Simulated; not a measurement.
## Ti2CO2/Ti2CO2 (MXene multilayer): the gap up the ladder of methods

What gap does each level of theory give for Ti2CO2/Ti2CO2 (MXene multilayer), and in what time?

Calculated with an electronic-structure code; density functionals, hybrids and G0W0, plane waves, PAW.

### 1. The structure

The cell holds 10 atoms: 2 C, 4 Ti and 4 O. Its edges and angles: a = 3.012 Å, b = 3.012 Å, c = 45.700 Å, α = 90.0°, β = 90.0°, γ = 120.0°. It derives from C1O2Ti2. Regions: layer 1 (Ti2CO2), 5 atoms (1 C, 2 Ti and 2 O); layer 2 (Ti2CO2), 5 atoms (1 C, 2 Ti and 2 O). Vacuum lies along c.

The structure was relaxed with PBE-D3(BJ). At the settings of the band run the largest force is still 0.12 eV/Å. The runs that relaxed it are not among those shown. The Coulomb interaction is cut off across the vacuum.

The logs state that the PAW files were generated under PBE.

### 2. PBE on the 9×9×1 mesh

Levels along a band path and on the mesh show where this functional puts the band edges.

This step: DFT, PBE, plane waves, PAW; PAW set soft_1.

input.yaml

```yaml
crystal:
  lattice:
    - [3.0123399061, 0.0, 0.0]
    - [-1.506169953, 2.6087628835, 0.0]
    - [0.0, 0.0, 45.7]
  atoms:
    - { symbol: C, position: [0.0, 0.0, 0.4251044445] }
    - { symbol: Ti, position: [0.3333333333, 0.6666666667, 0.4535659011] }
    - { symbol: Ti, position: [0.6666666667, 0.3333333333, 0.3966586647] }
    - { symbol: O, position: [0.6666666667, 0.3333333333, 0.4733208238] }
    - { symbol: O, position: [0.3333333333, 0.6666666667, 0.3766776185] }
    - { symbol: C, position: [0.0, 0.0, 0.5748955555] }
    - { symbol: Ti, position: [0.3333333333, 0.6666666667, 0.6033413353] }
    - { symbol: Ti, position: [0.6666666667, 0.3333333333, 0.5464340989] }
    - { symbol: O, position: [0.6666666667, 0.3333333333, 0.6233223815] }
    - { symbol: O, position: [0.3333333333, 0.6666666667, 0.5266791762] }
  periodic: [true, true, false]
kpoints:
  mp_grid: { grid: [9, 9, 1] }
  band_path:
    path:
      - [0, 0, 0]
      - [0.5, 0, 0]
      - [0.3333333333333, 0.3333333333333, 0]
      - [0, 0, 0]
    npoints: 10
hamiltonian:
  xc: pbe
  pseudopotentials: { kind: paw, paw: { folder: soft_1 } }
scf:
  occupations: { method: fermi_dirac, width: 0.02 }
  n_extra_bands: 7
output:
  eigenvalues: true
  forces: true
  stress: true
  write_density: true
  write_potential: true
  elf: true
  volumetric_format: npy
```

Launch:

```
> dft run input.yaml --threads 3 --pin off --max-ram 92160MiB --backend cuda --events-out ev --progress --plain --runs-dir out --devices 1 --max-vram 13GiB
```

Numbers of over 12 decimals in the logs are rounded to 6 here.

Output:

```text
scf.n_extra_bands = 7 over 40 filled bands (N_el = 80.0): the run solves 47 bands
GPUs: using 1 of 1 available (devices: 1).
Engine: dft, x86_64-unknown-linux-gnu
Pseudopotentials: kind: paw
Pseudopotential: C, paw, valence charge 4, recommended cutoff 420 eV (normal), soft_1/C.paw
Pseudopotential: Ti, paw, valence charge 12, recommended cutoff 420 eV (normal), soft_1/Ti.paw
Pseudopotential: O, paw, valence charge 6, recommended cutoff 420 eV (normal), soft_1/O.paw
Functional definition: PBE
  parameter kappa = 0.804
  parameter beta = 0.066725
  exchange = pbe_x(kappa = kappa, mu = beta*pi^2/3)
  correlation = pbe_c(beta = beta)
device memory: the entry about to start is reckoned to put 5.8 GiB on a device that reports 33.4 GiB free (of which the cap on the GPU budget leaves the run 13.0 GiB)
GPU FFT provider: cuFFT
GPU libraries: cuBLAS 13.8.2, cuFFT 12.4.0, cuSOLVER 12.3.4
Crystal: 10 atoms, lattice volume = 359.133 Å³
Basis set: ecut = 420 eV, 6801 PW (Γ), exchange–correlation on 48×48×640 points (8 copies of the dense FFT grid, shifted against one another)
Bands: 47, of which v1, the nominal top of the filled ones, is band 40 counted from 1 (39 counted from 0)
Symmetry: 12 space group operations
Space group: P-3m1 (ITA 164), of the structure as read, at distance tolerance 7.1e-5 Å
k-points: 12 of 81
Non-local potential: C, projectors of the file, l = 0: 2, l = 1: 2, l = 2: 1
Non-local potential: Ti, projectors of the file, l = 0: 3, l = 1: 2, l = 2: 3, l = 3: 1
Non-local potential: O, projectors of the file, l = 0: 2, l = 1: 2, l = 2: 1
PAW form: soft (Blöchl's): semilocal exchange-correlation on the pseudo side does not see the compensation charge
PAW one-centre angular grid: C, 110 points (default); XC on 64 Gauss nodes
PAW one-centre angular grid: Ti, 590 points (default); XC on 64 Gauss nodes
PAW one-centre angular grid: O, 110 points (default); XC on 64 Gauss nodes
Initial density: superposition of atomic densities (neutral atoms: chi_scale 0, normalization atom)
Initial wavefunctions: pseudopotential atomic-orbital guess
GPU buffer pool allocated for 184320 grid points (all kernels)
GPU transforms: local potential and band sums: pruned to the plane-wave sphere, on 24×24×320
Functional: x = pbe(κ = 0.804, μ = 0.219515), c = pbe(β = 0.066725)
SCF iter   1: F=—  HF=-12795.104337 eV  |F-HF|=—  |Δ(HF+E_count)|=         —  Δρ=1.20e-1  dr2=6.16e1  ethr=3.10e-3  ⟨swp⟩=9.3  Hψ=3123  notcnv=0
preconditioner: auto → Resta (q_TF=auto, 2.124 Å⁻¹)  ε∞=2.5  [insulator: Δε(μ)=2.786 eV  Ē_g=10.926 eV  σ=0.020 eV  W_gap=1.00  n_scr=30 (ndim 8)  ℏωp=13.6 eV  f_vac=0.683  D(μ)=0.00/eV (n_scr^D=0)  ε∞_Penn≈2.5  vacuum switching on, ρ_ref=8.7e-3 e/Å³]
SCF iter   2: F=—  HF=-12786.966471 eV  |F-HF|=—  |Δ(HF+E_count)|=    8.14e0  Δρ=1.14e-1  dr2=4.93e1  ethr=3.10e-3  ⟨swp⟩=6.8  Hψ=2021  notcnv=0  defer=15
preconditioner: auto → LDOS  [metal: Δε(μ)=0.022 eV  Ē_g=7.132 eV  σ=0.020 eV  W_gap=0.27  n_scr=30 (ndim 8)  ℏωp=13.6 eV  f_vac=0.686  D(μ)=4.80/eV (n_scr^D=22)  β→1.0]
SCF iter   3: F=—  HF=-12781.250998 eV  |F-HF|=—  |Δ(HF+E_count)|=    5.72e0  Δρ=2.37e-2  dr2=2.38e0  ethr=3.10e-3  ⟨swp⟩=4.9  Hψ=1643  notcnv=0  defer=9
SCF iter   4: F=—  HF=-12780.787564 eV  |F-HF|=—  |Δ(HF+E_count)|=   4.63e-1  Δρ=4.79e-3  dr2=1.16e-1  ethr=2.98e-3  ⟨swp⟩=3.3  Hψ=1232  notcnv=0  defer=15
SCF iter   5: F=—  HF=-12780.807894 eV  |F-HF|=—  |Δ(HF+E_count)|=   2.03e-2  Δρ=4.80e-3  dr2=1.29e-1  ethr=1.45e-4  ⟨swp⟩=4.8  Hψ=1584  notcnv=0  defer=18
SCF iter   6: F=—  HF=-12780.789237 eV  |F-HF|=—  |Δ(HF+E_count)|=   1.87e-2  Δρ=2.34e-3  dr2=2.05e-2  ethr=1.45e-4  ⟨swp⟩=4.2  Hψ=1001  notcnv=0  defer=18
SCF iter   7: F=—  HF=-12780.786172 eV  |F-HF|=—  |Δ(HF+E_count)|=   3.06e-3  Δρ=6.43e-4  dr2=1.51e-3  ethr=2.56e-5  ⟨swp⟩=3.8  Hψ=1391  notcnv=0  defer=13
SCF iter   8: F=—  HF=-12780.785705 eV  |F-HF|=—  |Δ(HF+E_count)|=   4.67e-4  Δρ=2.36e-4  dr2=1.47e-4  ethr=1.89e-6  ⟨swp⟩=3.4  Hψ=1336  notcnv=0  defer=13
SCF iter   9: F=—  HF=-12780.785607 eV  |F-HF|=—  |Δ(HF+E_count)|=   9.78e-5  Δρ=1.05e-4  dr2=2.10e-5  ethr=1.84e-7  ⟨swp⟩=2.8  Hψ=1102  notcnv=0  defer=13
SCF iter  10: F=—  HF=-12780.786284 eV  |F-HF|=—  |Δ(HF+E_count)|=   6.76e-4  Δρ=8.80e-5  dr2=2.19e-5  ethr=2.62e-8  ⟨swp⟩=3.4  Hψ=1318  notcnv=0  defer=13
SCF iter  11: F=—  HF=-12780.786278 eV  |F-HF|=—  |Δ(HF+E_count)|=   5.18e-6  Δρ=2.65e-5  dr2=2.24e-6  ethr=2.62e-8  ⟨swp⟩=3.7  Hψ=1227  notcnv=0  defer=13
SCF iter  12: F=—  HF=-12780.786278 eV  |F-HF|=—  |Δ(HF+E_count)|=   2.57e-7  Δρ=7.36e-6  dr2=1.80e-7  ethr=2.79e-9  ⟨swp⟩=3.8  Hψ=1349  notcnv=0  defer=13
SCF iter  13: F=-12780.786278 eV  HF=-12780.786278 eV  |F-HF|=2.05e-8  |Δ(HF+E_count)|=   1.36e-7  Δρ=1.19e-6  dr2=2.41e-9  ethr=1.25e-10  ⟨swp⟩=28.8  Hψ=6479  notcnv=0
SCF 1 converged in 13 iterations: F = -12780.786278 eV  dr2 = 2.41e-9
[...]
device memory: the entry about to start is reckoned to put 4.1 GiB on a device that reports 33.2 GiB free (of which the cap on the GPU budget leaves the run 13.0 GiB)
NSCF: frozen V_eff on 31 k-points
WARN: The output density's exchange-correlation potential varies sharply where the density is thin. Do not read a vacuum level from v_tot or v_xc, or from such a field of the output density. On a cell that repeats whose density bears no net charge and no dipole along the vacuum's axis use v_es (v_loc + v_h of the components); under efield.dipole_correction with no amplitude use v_es + v_field, which holds any externa [...]
SCF converged after 13 iterations
Free energy (F): -12780.786278 eV
Harris-Foulkes:  -12780.786278 eV  (|F-HF|=2.05e-8)
Internal energy: -12780.786137 eV  (E = F + TS)
E sigma→0 (E₀):  -12780.786208 eV
Entropy (-TS):   -0.000142 eV (-0.014 meV/atom)
Fermi energy:    -5.733469 eV
--- Per-component energies (eV) ---
  E_band       = -2074.231904
  E_kinetic    = 1966.755045
  E_local      = -525057.963370  (includes V_loc(G=0)·N_el)
  E_nonlocal   = 489.222448
  E_hartree    = 261234.564232
  E_xc         = -850.253442
  E_vxc        = -1070.249062  (∫ρ·V_xc dr)
  E_paw        = -5011.377037  (= ΣΔE_a)
  E_vpaw       = -871.125301  (= ΣTr[D̂ρ^β])
  E_aug_tail   = 0.002878  (compensation charges beyond the density's cutoff)
  E_ewald      = 254448.263109
  E_smearing   = -0.000142  (= −TS)
  E_closure    = -0.000000  (closes the sum)
  Σ components = -12780.786278   (vs F -12780.786278, Δ=0.00e0)
--- Forces (eV/Å), atoms counted from 1 ---
  atom   1  C     -0.00000000     0.00000000    -0.01440774
  atom   2  Ti     0.00000000    -0.00000000    -0.03057622
  atom   3  Ti    -0.00000000     0.00000000    -0.12026961
  atom   4  O      0.00000000    -0.00000000     0.00537598
  atom   5  O     -0.00000000     0.00000000    -0.05253637
  atom   6  C      0.00000000    -0.00000000     0.01440774
  atom   7  Ti     0.00000000    -0.00000000     0.12026961
  atom   8  Ti    -0.00000000     0.00000000     0.03057622
  atom   9  O     -0.00000000    -0.00000000     0.05253637
  atom  10  O     -0.00000000     0.00000000    -0.00537598
  max |Σ_I F_I| component: 3.70e-17 eV/Å
--- 2D stress c σ (N/m, compression-positive) ---
        5.732237      -0.000000       0.000000
       -0.000000       5.732237       0.000000
        0.000000       0.000000       0.000000
  P = ½ c Tr σ = 5.7322 N/m
--- Band table (eV; the first three rows and the last of 12) ---
  k-point 0: bands = [... 36 lower, -5.8484, -5.8484, -5.8295, -5.8295, -5.1883, -5.1883, -5.1781, -5.1781, ... 3 higher]
  k-point 1: bands = [... 36 lower, -6.8852, -6.6482, -6.5300, -6.5062, -5.0550, -4.9991, -4.5961, -4.5661, ... 3 higher]
  k-point 2: bands = [... 36 lower, -7.1758, -7.1572, -7.1015, -7.0502, -5.2661, -5.1522, -4.4165, -4.3979, ... 3 higher]
  k-point 11: bands = [... 36 lower, -8.7591, -8.7591, -8.6279, -8.6279, -4.6629, -4.6580, -4.2255, -4.2255, ... 3 higher]
```

The job ended after 7.4 s (1 × NVIDIA H100 80GB HBM3 (shared by 6 runs) with 3 threads of AMD EPYC 7R13 (Zen 3), shared host; peak memory 1.1 GiB; 12 s of CPU time).

In the SCF lines HF is the Harris–Foulkes energy and dr2 the Hartree energy of the density residual, in eV; the loop may stop once dr2 is under the threshold and the program's other checks hold. Hψ counts applications of the Hamiltonian.

Numbers from this step:

```yaml
filled_bands: 40
gap: 0.1884 eV
valence_top_at: Γ
conduction_bottom_at: M
least_direct_gap: 0.6412 eV
cell_height: 45.70 Å
thickness_between_outer_atoms: 11.27 Å
ionisation_potential_top_face: 5.829 eV
electron_affinity_top_face: 5.641 eV
```

Over mesh and path the gap is 0.188 eV, from k = Γ to k = (0.500, 0.000, 0.000). The least direct gap found is 0.641 eV, at k = Γ. The program's warnings for this run: xc potential rough in thin density.

### 3. PBE+SOC on the 9×9×1 mesh

This run has two-component orbitals with spin-orbit coupling.

This step: DFT, PBE with spin-orbit coupling, plane waves, PAW; PAW set soft_1.

Changes to input.yaml since step 2:

```diff
@@ -20,14 +20,13 @@
   band_path:
-    path:
-      - [0, 0, 0]
-      - [0.5, 0, 0]
-      - [0.3333333333333, 0.3333333333333, 0]
-      - [0, 0, 0]
-    npoints: 10
+    path: [[0.0, 0.0, 0.0], [0.5, 0.0, 0.0], [0.3333333333, 0.3333333333, 0.0]]
+    npoints: 1
 hamiltonian:
   xc: pbe
-  pseudopotentials: { kind: paw, paw: { folder: soft_1 } }
+  pseudopotentials: { kind: paw_fr, paw: { folder: soft_1 } }
 scf:
   occupations: { method: fermi_dirac, width: 0.02 }
-  n_extra_bands: 7
+  n_extra_bands: 14
+magnetization:
+  noncollinear: true
+  spin_orbit: true
 output:
```

Output:

```text
[...]
GPUs: using 1 of 1 available (devices: 1).
[...]
non-collinear run that drives no moment, with spin-orbit: no starting moment large enough to seed its density (crystal.atoms[].spin), no starting occupations that ask for one, no magnetisation constraint and no magnetic field, so the semilocal B_xc is pinned to zero
[...]
GPU FFT provider: cuFFT
GPU libraries: cuBLAS 13.8.2, cuFFT 12.4.0, cuSOLVER 12.3.4
Crystal: 10 atoms, lattice volume = 359.133 Å³
Basis set: ecut = 420 eV, 6801 PW (Γ), exchange–correlation on 48×48×640 points (8 copies of the dense FFT grid, shifted against one another)
Bands: 94, of which v1, the nominal top of the filled ones, is band 80 counted from 1 (79 counted from 0)
Symmetry: 12 space group operations + 12 with time reversal
[...]
k-points: 12 of 81
[...]
atom   6  C      0.00000000    -0.00000000     0.01435288
  atom   7  Ti     0.00000000    -0.00000000     0.12012630
  atom   8  Ti    -0.00000000     0.00000000     0.03076966
  atom   9  O      0.00000000    -0.00000000     0.05250267
  atom  10  O     -0.00000000     0.00000000    -0.00536991
  max |Σ_I F_I| component: 3.93e-17 eV/Å
--- 2D stress c σ (N/m, compression-positive) ---
        5.729543      -0.000000       0.000000
        0.000000       5.729543       0.000000
        0.000000       0.000000       0.000000
  P = ½ c Tr σ = 5.7295 N/m
--- Band table (eV; the first three rows and the last of 12) ---
  k-point 0: bands = [... 76 lower, -5.8383, -5.8383, -5.8208, -5.8208, -5.1893, -5.1893, -5.1875, -5.1875, ... 10 higher]
  k-point 1: bands = [... 76 lower, -6.5299, -6.5299, -6.5060, -6.5060, -5.0551, -5.0551, -4.9992, -4.9992, ... 10 higher]
  k-point 2: bands = [... 76 lower, -7.1007, -7.1007, -7.0498, -7.0498, -5.2661, -5.2661, -5.1523, -5.1523, ... 10 higher]
  k-point 11: bands = [... 76 lower, -8.6297, -8.6297, -8.6260, -8.6260, -4.6629, -4.6629, -4.6580, -4.6580, ... 10 higher]
[key lines of the parts left out:]
SCF converged after 14 iterations
Magnetization: |M| = 0.0000 μB,  M = (+0.0000, +0.0000, +0.0000) μB
Free energy (F): -12781.072771 eV
Fermi energy:    -5.732612 eV
```

Wall time 14 s (1 × NVIDIA H100 80GB HBM3 (shared by 6 runs) with 3 threads); peak memory 1.4 GiB.

Numbers from this step:

```yaml
gap: 0.1798 eV
valence_top_at: Γ
conduction_bottom_at: M
least_direct_gap: 0.6315 eV
cell_height: 45.70 Å
thickness_between_outer_atoms: 11.27 Å
ionisation_potential_top_face: 5.821 eV
electron_affinity_top_face: 5.641 eV
```

Over mesh and listed points the gap is 0.180 eV, from k = Γ to k = (0.500, 0.000, 0.000). The least direct gap found is 0.632 eV, at k = Γ. PBE+SOC against PBE: 0.180 − 0.188 = −0.008 eV, with the same mesh, set of files (read in its fully relativistic form for the spin-orbit run) and cutoff, and both edges at the same k points. The spin-orbit run sees mesh and listed points alone, so its gap is an upper bound: the coupling can move an edge off these points, and the change over the zone, its sign included where it is small, is not known. The program's warnings for this run: xc potential rough in thin density.

### 4. HSE06 on the 9×9×1 mesh

HSE06 mixes in a quarter of exact exchange at short range.

This step: DFT, HSE06, plane waves, PAW; PAW set soft_1.

Changes to input.yaml since step 3:

```diff
@@ -23,17 +23,8 @@
 hamiltonian:
-  xc: pbe
-  pseudopotentials: { kind: paw_fr, paw: { folder: soft_1 } }
+  xc: hse06
+  pseudopotentials: { kind: paw, paw: { folder: soft_1 } }
 scf:
-  occupations: { method: fermi_dirac, width: 0.02 }
-  n_extra_bands: 14
-magnetization:
-  noncollinear: true
-  spin_orbit: true
+  occupations: { method: fixed }
+  n_extra_bands: 7
 output:
   eigenvalues: true
-  forces: true
-  stress: true
-  write_density: true
-  write_potential: true
-  elf: true
-  volumetric_format: npy
```

Output:

```text
[...]
GPUs: using 1 of 1 available (devices: 1).
[...]
davidson cushion auto → on  (no smearing: the cushion is to keep the highest requested band from converging to the state above it; pin scf.eigensolver.cushion to override)
[...]
GPU FFT provider: cuFFT
GPU libraries: cuBLAS 13.8.2, cuFFT 12.4.0, cuSOLVER 12.3.4
Crystal: 10 atoms, lattice volume = 359.133 Å³
Basis set: ecut = 420 eV, 6801 PW (Γ)
[...]
k-point 0: bands = [... 36 lower, -6.4020, -6.4020, -6.3830, -6.3830, -4.9149, -4.9149, -4.9061, -4.9061, ... 3 higher]
  k-point 1: bands = [... 36 lower, -7.5939, -7.4186, -7.0739, -7.0487, -4.7603, -4.7081, -4.2512, -4.2217, ... 3 higher]
  k-point 2: bands = [... 36 lower, -7.9187, -7.8744, -7.8419, -7.8220, -5.0315, -4.9175, -3.9828, -3.9612, ... 3 higher]
  k-point 11: bands = [... 36 lower, -9.8535, -9.8535, -9.7226, -9.7226, -4.2528, -4.2478, -3.7182, -3.7182, ... 3 higher]
  the weakly bound empty levels are not read free of the cell's end (exact_exchange)
[key lines of the parts left out:]
Free energy (F): -12778.427168 eV
Fermi energy:    -6.382986 eV
```

The job ended after 51 s (1 × NVIDIA H100 80GB HBM3 (shared by 6 runs) with 3 threads; peak memory 2.3 GiB; 94 s of CPU time).

Numbers from this step:

- gap: 0.9022 eV
- valence top at: Γ
- conduction bottom at: M
- least direct gap: 1.468 eV
- ionisation potential (top face): 6.383 eV
- electron affinity (top face): 5.481 eV
- exact-exchange fraction: 0.25

Over mesh and listed points the gap is 0.902 eV, from k = Γ to k = (0.500, 0.000, 0.000). The least direct gap found is 1.468 eV, at k = Γ. On the 9×9×1 mesh alone the same run gives 0.925 eV, so that mesh misses an edge of HSE06: 0.925 − 0.902 = +0.023 eV. HSE06 against PBE: 0.902 − 0.188 = +0.714 eV. The runs also differ in occupations, so how much of this comes from the functional alone is not known. The program's warnings for this run: metallic iterate.

### 5. G0W0@PBE, 9×9×1 mesh, 477 empty bands, screening to 70 eV, PAW set soft_1 files

G0W0 replaces the xc potential by a self-energy built once from the orbitals of the start. Levels are corrected in the window of bands that the input names, at points of the mesh.

This step: G0W0 on PBE, plane waves, PAW; PAW set soft_1.

Changes to input.yaml since step 4:

```diff
@@ -19,7 +19,4 @@
   mp_grid: { grid: [9, 9, 1] }
-  band_path:
-    path: [[0.0, 0.0, 0.0], [0.5, 0.0, 0.0], [0.3333333333, 0.3333333333, 0.0]]
-    npoints: 1
 hamiltonian:
-  xc: hse06
+  xc: pbe
   pseudopotentials: { kind: paw, paw: { folder: soft_1 } }
@@ -27,4 +24,8 @@
   occupations: { method: fixed }
-  n_extra_bands: 7
-output:
-  eigenvalues: true
+  convergence: { dr2_threshold: 1.0e-10 }
+gw:
+  n_empty_bands: 477
+  ecut_chi: 70.0
+  qp_bands: [v3, c3]
+  qp_kpoints: band_edges
+  screening: { model: contour_deformation }
```

Output:

```text
GPUs: using 1 of 1 available (devices: 1).
[...]
GPU FFT provider: cuFFT
GPU libraries: cuBLAS 13.8.2, cuFFT 12.4.0, cuSOLVER 12.3.4
Crystal: 10 atoms, lattice volume = 359.133 Å³
Basis set: ecut = 420 eV, 6801 PW (Γ)
Bands: 50, of which v1, the nominal top of the filled ones, is band 40 counted from 1 (39 counted from 0)
Symmetry: 12 space group operations
[...]
k-points: 12 of 81
[...]
8    42     -5.0853   -14.0960    -5.2821   -20.4982  0.6441    -4.0859    -3.9653  root ?
[...]
10    40     -8.2179   -21.7747     3.3154   -18.6063  0.6485    -8.0728    -8.0710  root
    10    41     -4.8374   -13.4924    -6.2507   -20.9367  0.6417    -3.7292    -3.6438  root
    10    42     -4.7740   -13.6649    -6.3003   -21.1684  0.6375    -3.6540    -3.5707  root
    10    43     -4.2307   -13.3825    -7.2055   -21.8426  0.6283    -3.0415    -2.9761  root
[key lines of the parts left out:]
SCF converged after 19 iterations
Free energy (F): -12780.786489 eV
Fermi energy:    -5.829173 eV
```

The job ended after 72 s (1 × NVIDIA H100 80GB HBM3 (shared by 6 runs) with 3 threads; peak memory 2.6 GiB; 2.2 min of CPU time).

Numbers from this step:

- bands summed: 517
- plane waves in the screening matrix: 459
- G0W0 gap over the corrected points: 0.9990 eV
- k of the valence top: 0, 0, 0
- k of the conduction bottom: 0, 0.4444, 0
- starting gap on the mesh: 0.2074 eV
- Z at the valence top: 0.6765
- Z at the conduction bottom: 0.6628
- least direct G0W0 gap over the corrected points: 1.521 eV

Over 10 of 12 irreducible mesh points the G0W0 gap is 0.999 eV, from k = Γ to k = (0.000, 0.444, 0.000). The PBE gap of this run on the mesh is 0.207 eV. The two states that bound the G0W0 gap lie that far apart at the start, so the correction of the gap is 0.999 − 0.207 = +0.792 eV. The program's warnings for this run: metallic iterate. The program marks 12 of the 60 corrected levels as in doubt (energies apart, Σc rises), among them the conduction bottom.

(Part 1 of 2 ends here.)

[Paths, hosts, dates, memory and timing lines, banners, echoed tables and standing remarks are left out of the program output.]

[Logs are printed without paths, hosts, clocks, repeated set-up lines and the standing remarks that a program may print on its own settings, such as how far it seeks lower states.]

[Runs of the session that timed out or met a known fault of the program may be left out.]

[Cells called generated may have been cut or substituted from an entry of the Crystallography Open Database or the Materials Project.]

[Hosts, paths, dates, database ids (printed as entryN), source tags and the programs' standing remarks are cut or masked in the printed files.]
